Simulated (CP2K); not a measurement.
Fluorocyclopropane has these distinct C atoms: C2 (bonded to 2 C, F and H) and C3 (bonded to 2 C and 2 H).

```xyz
9

F     1.4691   -0.3377   -1.2230
C     0.8215   -0.0910   -0.0097
C    -0.5343   -0.6917    0.1801
C    -0.3719    0.8103   -0.0428
H     1.5386   -0.0490    0.8103
H    -0.8045   -1.0592    1.1690
H    -0.9293   -1.2699   -0.6536
H    -0.6592    1.1940   -1.0202
H    -0.5300    1.4941    0.7899
```

Their partial C K spectra (CP2K XAS_TDP, all-electron GAPW, PBEh(45%), aug-cc-pVDZ, TDA, GW2X-corrected core level, no relativity) are given in random order, each times the number of alike atoms.

Gaussian full width 0.5 eV, oscillator strength per eV, alike atoms added, rows of zeros left out:

```csv
E (eV),curve 1,curve 2
289.75,0.000,0.001
290.00,0.000,0.013
290.25,0.000,0.045
290.50,0.000,0.067
290.75,0.000,0.069
291.00,0.001,0.071
291.25,0.013,0.059
291.50,0.066,0.083
291.75,0.083,0.077
292.00,0.026,0.032
292.25,0.005,0.020
292.50,0.015,0.028
292.75,0.020,0.037
293.00,0.010,0.047
293.25,0.032,0.037
293.50,0.085,0.027
293.75,0.058,0.038
294.00,0.010,0.043
294.25,0.002,0.030
294.50,0.013,0.023
294.75,0.028,0.039
295.00,0.020,0.061
295.25,0.010,0.047
295.50,0.012,0.018
295.75,0.015,0.025
296.00,0.010,0.042
296.25,0.009,0.025
296.50,0.006,0.023
296.75,0.006,0.032
297.00,0.015,0.018
297.25,0.018,0.013
297.50,0.018,0.016
297.75,0.036,0.025
298.00,0.035,0.014
298.25,0.016,0.004
298.50,0.018,0.010
298.75,0.023,0.026
299.00,0.020,0.043
299.25,0.007,0.067
```

Which curve belongs to which atom?

Curve 1: C2 (bonded to 2 C, F and H), leading line at 291.67 eV (f = 0.048 an atom), ionisation energy 294.48 eV, term value 2.81 eV. Curve 2: C3 (bonded to 2 C and 2 H), leading line at 290.30 eV (f = 0.009 an atom), ionisation energy 292.32 eV, term value 2.02 eV. The leading line of an atom is its first one with 35 % of the strongest within 2.5 eV of its lowest line over the strength cut. A line lies at the core ionisation energy, which rises as an atom loses charge to its neighbours or to a π system, less the term value, which is large for a low π* or σ* orbital with weight on that atom.

Run time: 17 s on 2 threads of Arm Neoverse V1, shared host (CP2K, core-level spectrum, PBEh(45%), all-electron, C3H5F, 9 atoms, basis aug-cc-pVDZ).

[Banner, clock and machine lines of the logs are left out without a mark of their own.]

[Logs are printed without paths, hosts, clocks, repeated set-up lines and the standing remarks that a program may print on its own settings, such as how far it seeks lower states.]

[Hosts, paths, dates, database ids (printed as entryN), source tags and the programs' standing remarks are cut or masked in the printed files.]
